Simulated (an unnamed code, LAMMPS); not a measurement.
# A frame of amorphous polycarbonate of ethylene (as short chains C26O24H38) from 300 K (176 atoms) under strain, part 2 of 3

Aim: relax a frame of amorphous polycarbonate of ethylene (as short chains C26O24H38) from 300 K (176 atoms), then change its volume and shape to read moduli from the stress.

unnamed code; Kohn-Sham DFT, PBE+D4, PAW (set soft_2), plane waves.

The cell: 52 C, 48 O and 76 H. The network of contacts between molecules at the start is that of the classical potential that made the cell. Sampling is at Γ alone.

So far. Step 2 (Single point at the start): The r.m.s. force at the start is 0.89 eV/Å. Step 3 (Cell and atoms relaxed): The relaxation converged after 35 steps, with a largest force component of 0.049 eV/Å.

## Step 4: Single point at the relaxed geometry

One more single point at the end of the walk gives the fuller output and checks the residual forces.

input.yaml

```yaml
crystal:
  lattice:
    - [12.60521, 0.06034, 0.01064]
    - [0.06034, 11.87481, 0.11204]
    - [0.01064, 0.11204, 12.59242]
  atoms:
    - { symbol: C, position: [0.10627, 0.27884, 0.27503] }
    - { symbol: O, position: [0.06107, 0.36817, 0.33762] }
    - { symbol: C, position: [0.97803, 0.3355, 0.39819] }
    - { symbol: O, position: [0.94081, 0.24161, 0.40181] }
    - { symbol: O, position: [0.94605, 0.42542, 0.45384] }
    - { symbol: C, position: [0.85569, 0.40692, 0.52364] }
    [... 164 atom lines left out ...]
    - { symbol: H, position: [0.52266, 0.49282, 0.92218] }
    - { symbol: H, position: [0.5541, 0.38653, 0.08454] }
    - { symbol: H, position: [0.55182, 0.53084, 0.1131] }
    - { symbol: H, position: [0.69966, 0.43304, 0.21231] }
    - { symbol: H, position: [0.75588, 0.38744, 0.09091] }
    - { symbol: H, position: [0.75241, 0.53275, 0.12061] }
kpoints:
  mp_grid: { grid: [1, 1, 1] }
hamiltonian:
  xc: pbe
  dispersion: d4
scf:
  occupations: { method: gaussian, width: 0.025 }
output:
  forces: true
  stress: true
  populations: true
  dos:
    method: { smearing: { sigma: 0.08 } }
    de: 0.1
    projected: { site_lists: { C: [C], H: [H], O: [O] } }
  eigenvalues: true
  write_density: true
  write_potential: true
  volumetric_format: npy
  elf: true
```

On the command line:

```bash
dft run input.yaml --threads 4 --pin off --max-ram 8192MiB --backend cpu --events-out ev --progress --plain --runs-dir out
```

Numbers of over 12 decimals in the logs are rounded to 6 here.

The log of the run:

```text
[...]
Crystal: 176 atoms, lattice volume = 1884.684 Å³
Basis set: ecut = 420 eV, 36805 PW (Γ), exchange–correlation on 180×160×180 points (8 copies of the dense FFT grid, shifted against one another)
Bands: 462, of which v1, the nominal top of the filled ones, is band 286 counted from 1 (285 counted from 0)
Symmetry: 1 space group operations
[...]
k-points: 1
[...]
SCF iter   1: F=—  HF=-41482.281904 eV  |F-HF|=—  |Δ(HF+E_count)|=         —  Δρ=4.46e-3  dr2=4.06e-1  ethr=1.77e-3  ⟨swp⟩=6.0  Hψ=2050  notcnv=0  defer=26
[...]
SCF iter  10: F=-41482.229091 eV  HF=-41482.229091 eV  |F-HF|=3.05e-8  |Δ(HF+E_count)|=   7.06e-8  Δρ=1.39e-6  dr2=4.34e-8  ethr=1.75e-11  ⟨swp⟩=19.0  Hψ=3938  notcnv=0
SCF 1 converged in 10 iterations: F = -41482.229091 eV  dr2 = 4.34e-8
[...]
WARN: The input density's exchange-correlation potential varies sharply where the density is thin. Do not read a vacuum level from v_tot or v_xc, or from such a field of the output density. On a cell that repeats whose density bears no net charge and no dipole along the vacuum's axis use v_es (v_loc + v_h of the components); [...]
SCF converged after 10 iterations
Free energy (F): -41482.229091 eV
[...]
Internal energy: -41482.229091 eV  (E = F + TS)
E sigma→0 (E₀):  -41482.229091 eV
Fermi energy:    1.958117 eV
[...]
--- Forces (eV/Å), atoms counted from 1 ---
  atom   1  C      0.00684170    -0.00495153    -0.00844980
  atom   2  O     -0.00540678    -0.00071746     0.00488216
  atom   3  C      0.00834989    -0.01939087     0.00320879
  atom   4  O      0.00138379     0.01471554    -0.00480565
  atom   5  O     -0.00477350     0.00481444    -0.00051936
  atom   6  C      0.00209509    -0.00626040    -0.00049232
  atom   7  C     -0.00321319    -0.00219131     0.00542045
  atom   8  O      0.00401793     0.01011358    -0.00210623
  atom   9  C      0.00338662    -0.01290375     0.01231902
  atom  10  O      0.00058205     0.00676525    -0.00863807
  atom  11  O     -0.00334654    -0.00276611    -0.00165235
  atom  12  C     -0.00057926     0.00003467    -0.00178152
  atom  13  C     -0.00071178    -0.00159991     0.00481637
  atom  14  O      0.00038913    -0.00054499     0.00610789
[...]
atom 175  H     -0.00015153     0.00031141     0.00121051
  atom 176  H      0.00025050     0.00222269     0.00035330
  max |Σ_I F_I| component: 7.31e-5 eV/Å
--- Stress (GPa, compression-positive) ---
        0.016088       0.007208       0.000877
        0.007207      -0.038197       0.003655
        0.000877       0.003654       0.013666
  P = ⅓ Tr σ = -0.0028 GPa (-0.028 kbar)
--- Band table (eV) ---
[...]
--- Löwdin populations: 176 sites ---
  site symbol       q [e]
     0      C      4.2276
     1      O      6.2797
     2      C      3.2966
[...]
175      H      0.8186
  spilling = 0.012912 (of n_electrons = 572.000000)
```

It took 26 s on 4 threads of AMD EPYC 9R14 (Zen 4), shared host; peak memory 2.8 GiB.

The program notes that the exchange-correlation potential is rough where the density is thin.

Numbers from this run:

| Quantity | Value |
| --- | --- |
| free energy | -41482.2291 eV |
| free energy per atom | -235.6945 eV/atom |
| SCF cycles | 10 |
| pressure | -0.002814 GPa |
| r.m.s. force component | 0.00691 eV/Å |
| longest force | 0.06446 eV/Å |
| Fermi energy | 1.958 eV |
| gap (highest filled to lowest empty level) | 5.637 eV |
| spilling of the projection | 0.01291 |

## Step 5: Volume -3 %

The relaxed cell is scaled evenly and the atoms are relaxed again; the stress at the end gives one point of P(V).

input.yaml, the sections that differ from step 4:

```yaml
crystal:
  lattice:
    - [12.47788, 0.05973, 0.01053]
    - [0.05973, 11.75485, 0.11091]
    - [0.01053, 0.11091, 12.46522]
  atoms:
    [... the 176 atom lines of step 4 ...]
output:
  forces: true
  eigenvalues: true
  stress: true
relax:
  f_tol: 0.05
  max_steps: 70
# kpoints, hamiltonian, scf: as in step 4
```

The log of the run:

```text
Warning: output.stress: scf.convergence.dr2_threshold = 1e-7 eV (the SCF's general default) is looser than the 1.08e-8 eV advised for a printed stress (1e-10 eV for each atom of the cell: 176, of which 108 are counted). What an SCF threshold leaves in a stress goes as its square root, and in the free energy as the threshold itself, and one threshold admits the most on a small cell: [...]
[...]
Crystal: 176 atoms, lattice volume = 1828.145 Å³
Basis set: ecut = 420 eV, 35761 PW (Γ), exchange–correlation on 180×160×180 points (8 copies of the dense FFT grid, shifted against one another)
Bands: 462, of which v1, the nominal top of the filled ones, is band 286 counted from 1 (285 counted from 0)
Symmetry: 1 space group operations
[...]
k-points: 1
[...]
SCF iter   1: F=—  HF=-41481.687082 eV  |F-HF|=—  |Δ(HF+E_count)|=         —  Δρ=4.68e-3  dr2=4.28e-1  ethr=1.77e-3  ⟨swp⟩=6.0  Hψ=1855  notcnv=0  defer=145
[...]
SCF iter   6: F=—  HF=-41481.623805 eV  |F-HF|=—  |Δ(HF+E_count)|=   1.03e-4  Δρ=8.06e-5  dr2=1.07e-4  ethr=9.64e-8  ⟨swp⟩=2.0  Hψ=580  notcnv=0  defer=169
SCF iter   7: F=-41481.623777 eV  HF=-41481.623781 eV  |F-HF|=4.20e-6  |Δ(HF+E_count)|=   2.38e-5  Δρ=2.58e-5  dr2=1.12e-5  ethr=1.09e-8  ⟨swp⟩=13.0  Hψ=3106  notcnv=0
SCF 1 converged in 7 iterations: F = -41481.623777 eV  dr2 = 1.12e-5
[...]
relax step   1: F+E_penalty+E_count = -41481.62377693 eV  Δ(F+E_penalty+E_count) = +0.000e0 eV  max|allowed force component| = 1.113e0 eV/Å  Δτ_max = 0.0000 Å  (7 SCF iters, dr2 threshold 6.25e-5 eV, accepted)
[...]
relax step   2: F+E_penalty+E_count = -41482.13171644 eV  Δ(F+E_penalty+E_count) = -5.079e-1 eV  max|allowed force component| = 2.441e-1 eV/Å  Δτ_max = 0.0536 Å  (6 SCF iters, dr2 threshold 7.74e-5 eV, accepted)
[...]
relax step   3: F+E_penalty+E_count = -41482.19725581 eV  Δ(F+E_penalty+E_count) = -6.554e-2 eV  max|allowed force component| = 2.478e-1 eV/Å  Δτ_max = 0.0412 Å  (7 SCF iters, dr2 threshold 3.73e-6 eV, accepted)
relax step   4: F+E_penalty+E_count = -41482.15011357 eV  Δ(F+E_penalty+E_count) = +4.714e-2 eV  max|allowed force component| = 1.653e-1 eV/Å  Δτ_max = 0.2000 Å  (8 SCF iters, dr2 threshold 3.84e-6 eV, rejected (line search))
relax step   5: F+E_penalty+E_count = -41482.20594421 eV  Δ(F+E_penalty+E_count) = -8.688e-3 eV  max|allowed force component| = 2.152e-1 eV/Å  Δτ_max = 0.0666 Å  (10 SCF iters, accepted)
relax step   6: F+E_penalty+E_count = -41482.19162157 eV  Δ(F+E_penalty+E_count) = +1.432e-2 eV  max|allowed force component| = 1.186e-1 eV/Å  Δτ_max = 0.1000 Å  (7 SCF iters, dr2 threshold 3.49e-5 eV, rejected (line search))
[...]
relax step   7: F+E_penalty+E_count = -41482.21325328 eV  Δ(F+E_penalty+E_count) = -7.309e-3 eV  max|allowed force component| = 4.393e-2 eV/Å  Δτ_max = 0.0401 Å  (9 SCF iters, accepted)
SCF converged after 9 iterations
Free energy (F): -41482.213253 eV
[...]
Internal energy: -41482.213253 eV  (E = F + TS)
E sigma→0 (E₀):  -41482.213253 eV
Fermi energy:    2.170650 eV
[...]
Σ components = -41482.213253   (vs F -41482.213253, Δ=0.00e0)
--- Forces (eV/Å), atoms counted from 1 ---
  atom   1  C     -0.00159874     0.01295190     0.00162993
  atom   2  O     -0.01580290    -0.01198147    -0.00718788
  atom   3  C      0.04352669     0.00498164     0.02095175
  atom   4  O     -0.01326252     0.00098394    -0.00960658
[...]
atom 176  H      0.00357023     0.00135035     0.00180480
  max |Σ_I F_I| component: 1.20e-4 eV/Å
--- Stress (GPa, compression-positive) ---
        0.230966       0.016391      -0.010720
        0.016390       0.128838       0.006278
       -0.010721       0.006277       0.194125
  P = ⅓ Tr σ = 0.1846 GPa (1.846 kbar)
--- Band table (eV) ---
[...]
--- Relaxed structure (7 steps of the walk, 5 accepted, 0 SCFs on fresh bases) ---
  F+E_penalty+E_count = -41482.21325328 eV   max|allowed force component| = 4.393e-2 eV/Å
  atoms:
    - { symbol: C, position: [0.108839, 0.275587, 0.268809] }
    - { symbol: O, position: [0.063061, 0.366117, 0.331580] }
    - { symbol: C, position: [0.977663, 0.333744, 0.391003] }
    - { symbol: O, position: [0.938859, 0.239493, 0.393176] }
[...]
- { symbol: H, position: [0.757225, 0.536401, 0.120746] }
```

It took 2.2 min on 4 threads; peak memory 2.7 GiB; 8.5 min of CPU time.

The program notes that the SCF threshold is loose for the stress.

The relaxation converged after 7 steps, 0.589 eV below its start, with a largest force component of 0.044 eV/Å.

Volume -3 %: the energy stands 0.0158 eV above that of the reference, at a pressure of 0.185 GPa.

## Step 6: Volume +3 %

The relaxed cell is scaled to another volume.

Input and log are left out; they have the form of those shown for this kind of step.

Run time: 2.3 min. Hardware: 4 threads of AMD EPYC 9R14 (Zen 4), shared host; peak memory 2.8 GiB.

The relaxation converged after 7 steps, 0.534 eV below its start, with a largest force component of 0.012 eV/Å.

Volume +3 %: the energy stands 0.0281 eV above that of the reference, at a pressure of -0.172 GPa.

## Step 7: Volume -6 %

The relaxed cell is scaled to another volume.

Input and log are left out; they have the form of those shown for this kind of step.

The job ended after 2.6 min (4 threads of AMD EPYC 9R14 (Zen 4), shared host; peak memory 2.7 GiB; 9.7 min of CPU time).

The relaxation converged after 8 steps, 2.46 eV below its start, with a largest force component of 0.032 eV/Å.

Volume -6 %: the energy stands 0.130 eV above that of the reference, at a pressure of 0.457 GPa.

## Step 8: Volume +6 %

The relaxed cell is scaled to another volume.

Input and log are left out; they have the form of those shown for this kind of step.

It took 2.4 min on 4 threads of AMD EPYC 9R14 (Zen 4), shared host; peak memory 2.9 GiB; 8.9 min of CPU time.

The relaxation converged after 7 steps, 2.04 eV below its start, with a largest force component of 0.022 eV/Å.

Volume +6 %: the energy stands 0.0933 eV above that of the reference, at a pressure of -0.291 GPa.

## Step 9: Volume -10 %

The relaxed cell is scaled to another volume.

Input and log are left out; they have the form of those shown for this kind of step.

Elapsed: 7.5 min, on 4 threads of AMD EPYC 9R14 (Zen 4), shared host; peak memory 2.6 GiB.

The relaxation converged after 25 steps, 7.32 eV below its start, with a largest force component of 0.049 eV/Å.

Volume -10 %: the energy stands 0.386 eV above that of the reference, at a pressure of 0.820 GPa.

## Step 10: Stretched by 1 % along x

The relaxed cell is strained along x alone, which gives the stiffness along x and its coupling to y and z.

input.yaml, the sections that differ from step 5:

```yaml
crystal:
  lattice:
    - [12.73126, 0.06034, 0.01064]
    - [0.06094, 11.87481, 0.11204]
    - [0.01075, 0.11204, 12.59242]
  atoms:
    [... the 176 atom lines of step 4 ...]
# kpoints, hamiltonian, scf, output, relax: as in step 5
```

The log of the run:

```text
[...]
Crystal: 176 atoms, lattice volume = 1903.531 Å³
Basis set: ecut = 420 eV, 37173 PW (Γ), exchange–correlation on 180×160×180 points (8 copies of the dense FFT grid, shifted against one another)
Bands: 462, of which v1, the nominal top of the filled ones, is band 286 counted from 1 (285 counted from 0)
Symmetry: 1 space group operations
[...]
k-points: 1
[...]
SCF iter   1: F=—  HF=-41482.132663 eV  |F-HF|=—  |Δ(HF+E_count)|=         —  Δρ=4.38e-3  dr2=3.94e-1  ethr=1.77e-3  ⟨swp⟩=6.0  Hψ=2052  notcnv=0  defer=25
[...]
SCF iter   6: F=—  HF=-41482.085687 eV  |F-HF|=—  |Δ(HF+E_count)|=   9.82e-5  Δρ=8.33e-5  dr2=1.20e-4  ethr=9.68e-8  ⟨swp⟩=2.0  Hψ=737  notcnv=0  defer=164
SCF iter   7: F=-41482.085657 eV  HF=-41482.085661 eV  |F-HF|=4.02e-6  |Δ(HF+E_count)|=   2.68e-5  Δρ=2.55e-5  dr2=1.14e-5  ethr=1.09e-8  ⟨swp⟩=13.0  Hψ=2878  notcnv=0
SCF 1 converged in 7 iterations: F = -41482.085657 eV  dr2 = 1.14e-5
[...]
relax step   1: F+E_penalty+E_count = -41482.08565669 eV  Δ(F+E_penalty+E_count) = +0.000e0 eV  max|allowed force component| = 8.228e-1 eV/Å  Δτ_max = 0.0000 Å  (7 SCF iters, dr2 threshold 6.25e-5 eV, accepted)
[...]
relax step   2: F+E_penalty+E_count = -41482.20862755 eV  Δ(F+E_penalty+E_count) = -1.230e-1 eV  max|allowed force component| = 2.163e-1 eV/Å  Δτ_max = 0.0478 Å  (6 SCF iters, dr2 threshold 4.23e-5 eV, accepted)
[...]
relax step   3: F+E_penalty+E_count = -41482.22304266 eV  Δ(F+E_penalty+E_count) = -1.442e-2 eV  max|allowed force component| = 1.215e-1 eV/Å  Δτ_max = 0.0179 Å  (7 SCF iters, dr2 threshold 2.92e-6 eV, accepted)
relax step   4: F+E_penalty+E_count = -41482.19958513 eV  Δ(F+E_penalty+E_count) = +2.346e-2 eV  max|allowed force component| = 2.200e-1 eV/Å  Δτ_max = 0.1169 Å  (9 SCF iters, rejected (line search))
relax step   5: F+E_penalty+E_count = -41482.22747051 eV  Δ(F+E_penalty+E_count) = -4.428e-3 eV  max|allowed force component| = 5.911e-2 eV/Å  Δτ_max = 0.0177 Å  (9 SCF iters, accepted)
relax step   6: F+E_penalty+E_count = -41482.21949904 eV  Δ(F+E_penalty+E_count) = +7.971e-3 eV  max|allowed force component| = 6.551e-2 eV/Å  Δτ_max = 0.0878 Å  (9 SCF iters, rejected (line search))
[...]
relax step   7: F+E_penalty+E_count = -41482.22883512 eV  Δ(F+E_penalty+E_count) = -1.365e-3 eV  max|allowed force component| = 2.545e-2 eV/Å  Δτ_max = 0.0243 Å  (9 SCF iters, accepted)
SCF converged after 9 iterations
Free energy (F): -41482.228835 eV
[...]
Internal energy: -41482.228835 eV  (E = F + TS)
E sigma→0 (E₀):  -41482.228835 eV
Fermi energy:    1.886321 eV
[...]
Σ components = -41482.228835   (vs F -41482.228835, Δ=0.00e0)
--- Forces (eV/Å), atoms counted from 1 ---
  atom   1  C     -0.00151892    -0.00045468    -0.00046491
  atom   2  O      0.00655665     0.00413810     0.00029029
  atom   3  C     -0.01517665    -0.00220021    -0.00100207
  atom   4  O      0.00430892     0.00266357     0.00101267
[...]
atom 176  H     -0.00019180     0.00063977    -0.00046653
  max |Σ_I F_I| component: 4.19e-5 eV/Å
--- Stress (GPa, compression-positive) ---
       -0.067612       0.009106       0.008874
        0.009105      -0.112374       0.011391
        0.008873       0.011390      -0.025104
  P = ⅓ Tr σ = -0.0684 GPa (-0.684 kbar)
--- Band table (eV) ---
[...]
--- Relaxed structure (7 steps of the walk, 5 accepted, 0 SCFs on fresh bases) ---
  F+E_penalty+E_count = -41482.22883512 eV   max|allowed force component| = 2.545e-2 eV/Å
  atoms:
    - { symbol: C, position: [0.105635, 0.278755, 0.275950] }
    - { symbol: O, position: [0.060967, 0.367731, 0.339068] }
    - { symbol: C, position: [0.977514, 0.335478, 0.398006] }
    - { symbol: O, position: [0.939386, 0.242169, 0.399920] }
[...]
- { symbol: H, position: [0.752825, 0.533662, 0.122035] }
```

The job ended after 2.3 min (4 threads; peak memory 2.8 GiB; 8.6 min of CPU time).

The relaxation converged after 7 steps, 0.143 eV below its start, with a largest force component of 0.025 eV/Å.

Stretched by 1 % along x: the energy stands 2.6e-4 eV above that of the reference, at a pressure of -0.0684 GPa.

## Step 11: Compressed by 1 % along x

The relaxed cell is strained along x alone, which gives the stiffness along x and its coupling to y and z.

input.yaml, the sections that differ from step 10:

```yaml
crystal:
  lattice:
    - [12.47916, 0.06034, 0.01064]
    - [0.05974, 11.87481, 0.11204]
    - [0.01053, 0.11204, 12.59242]
  atoms:
    [... the 176 atom lines of step 4 ...]
# kpoints, hamiltonian, scf, output, relax: as in step 10
```

The log of the run:

```text
[...]
Crystal: 176 atoms, lattice volume = 1865.838 Å³
Basis set: ecut = 420 eV, 36435 PW (Γ), exchange–correlation on 180×160×180 points (8 copies of the dense FFT grid, shifted against one another)
Bands: 462, of which v1, the nominal top of the filled ones, is band 286 counted from 1 (285 counted from 0)
Symmetry: 1 space group operations
[...]
k-points: 1
[...]
SCF iter   1: F=—  HF=-41482.134699 eV  |F-HF|=—  |Δ(HF+E_count)|=         —  Δρ=4.55e-3  dr2=4.19e-1  ethr=1.77e-3  ⟨swp⟩=6.0  Hψ=2059  notcnv=0  defer=26
[...]
SCF iter   7: F=-41482.077502 eV  HF=-41482.077506 eV  |F-HF|=4.48e-6  |Δ(HF+E_count)|=   2.42e-5  Δρ=2.62e-5  dr2=1.18e-5  ethr=1.09e-8  ⟨swp⟩=11.0  Hψ=3058  notcnv=0
SCF 1 converged in 7 iterations: F = -41482.077502 eV  dr2 = 1.18e-5
[...]
relax step   1: F+E_penalty+E_count = -41482.07750159 eV  Δ(F+E_penalty+E_count) = +0.000e0 eV  max|allowed force component| = 8.668e-1 eV/Å  Δτ_max = 0.0000 Å  (7 SCF iters, dr2 threshold 6.25e-5 eV, accepted)
[...]
relax step   2: F+E_penalty+E_count = -41482.20368958 eV  Δ(F+E_penalty+E_count) = -1.262e-1 eV  max|allowed force component| = 2.015e-1 eV/Å  Δτ_max = 0.0485 Å  (6 SCF iters, dr2 threshold 4.70e-5 eV, accepted)
[...]
relax step   3: F+E_penalty+E_count = -41482.21752203 eV  Δ(F+E_penalty+E_count) = -1.383e-2 eV  max|allowed force component| = 2.101e-1 eV/Å  Δτ_max = 0.0201 Å  (7 SCF iters, dr2 threshold 2.54e-6 eV, accepted)
relax step   4: F+E_penalty+E_count = -41482.16265386 eV  Δ(F+E_penalty+E_count) = +5.487e-2 eV  max|allowed force component| = 2.424e-1 eV/Å  Δτ_max = 0.2000 Å  (9 SCF iters, dr2 threshold 2.76e-6 eV, rejected (line search))
[...]
relax step   5: F+E_penalty+E_count = -41482.22365304 eV  Δ(F+E_penalty+E_count) = -6.131e-3 eV  max|allowed force component| = 4.027e-2 eV/Å  Δτ_max = 0.0374 Å  (10 SCF iters, accepted)
SCF converged after 10 iterations
Free energy (F): -41482.223653 eV
[...]
Internal energy: -41482.223653 eV  (E = F + TS)
E sigma→0 (E₀):  -41482.223653 eV
Fermi energy:    2.030120 eV
[...]
--- Forces (eV/Å), atoms counted from 1 ---
  atom   1  C     -0.00373549    -0.00193499    -0.00346769
  atom   2  O     -0.00506381     0.00049185     0.01165609
  atom   3  C      0.00519399     0.00326401    -0.01193516
  atom   4  O      0.00053871     0.00340211     0.00187655
  atom   5  O     -0.00088564    -0.00495375    -0.00866836
  atom   6  C     -0.01379180     0.00597819     0.00293419
  atom   7  C      0.00119784    -0.00519674     0.01097324
  atom   8  O     -0.01200923     0.00223515     0.00772771
  atom   9  C      0.00229617    -0.00569812    -0.02353587
  atom  10  O     -0.00322977     0.00520563     0.00551095
  atom  11  O      0.01500440     0.00222269     0.00282032
  atom  12  C     -0.00195959     0.00377328     0.00326567
  atom  13  C     -0.01211218     0.00059949    -0.00529747
  atom  14  O      0.00143736     0.00358328    -0.00287244
[...]
atom 175  H     -0.00587606     0.00502520     0.00026440
  atom 176  H     -0.00549445    -0.00224963    -0.00072713
  max |Σ_I F_I| component: 4.88e-5 eV/Å
--- Stress (GPa, compression-positive) ---
        0.054766       0.010655       0.003158
        0.010655      -0.032442       0.011978
        0.003157       0.011977       0.045145
  P = ⅓ Tr σ = 0.0225 GPa (0.225 kbar)
--- Band table (eV) ---
[...]
--- Relaxed structure (5 steps of the walk, 4 accepted, 0 SCFs on fresh bases) ---
  F+E_penalty+E_count = -41482.22365304 eV   max|allowed force component| = 4.027e-2 eV/Å
  atoms:
    - { symbol: C, position: [0.107835, 0.276050, 0.273683] }
    - { symbol: O, position: [0.062178, 0.365947, 0.335558] }
    - { symbol: C, position: [0.978362, 0.333781, 0.396490] }
    - { symbol: O, position: [0.940620, 0.239991, 0.400619] }
[...]
- { symbol: H, position: [0.753406, 0.534514, 0.119449] }
```

Elapsed: 1.7 min, on 4 threads; peak memory 2.8 GiB.

The relaxation converged after 5 steps, 0.146 eV below its start, with a largest force component of 0.040 eV/Å.

Compressed by 1 % along x: the energy stands 0.00544 eV above that of the reference, at a pressure of 0.0225 GPa.

(Part 2 of 3 ends here.)

[Logs are printed without paths, hosts, clocks, repeated set-up lines and the standing remarks that a program may print on its own settings, such as how far it seeks lower states.]

[Hosts, paths, dates, database ids (printed as entryN), source tags and the programs' standing remarks are cut or masked in the printed files.]
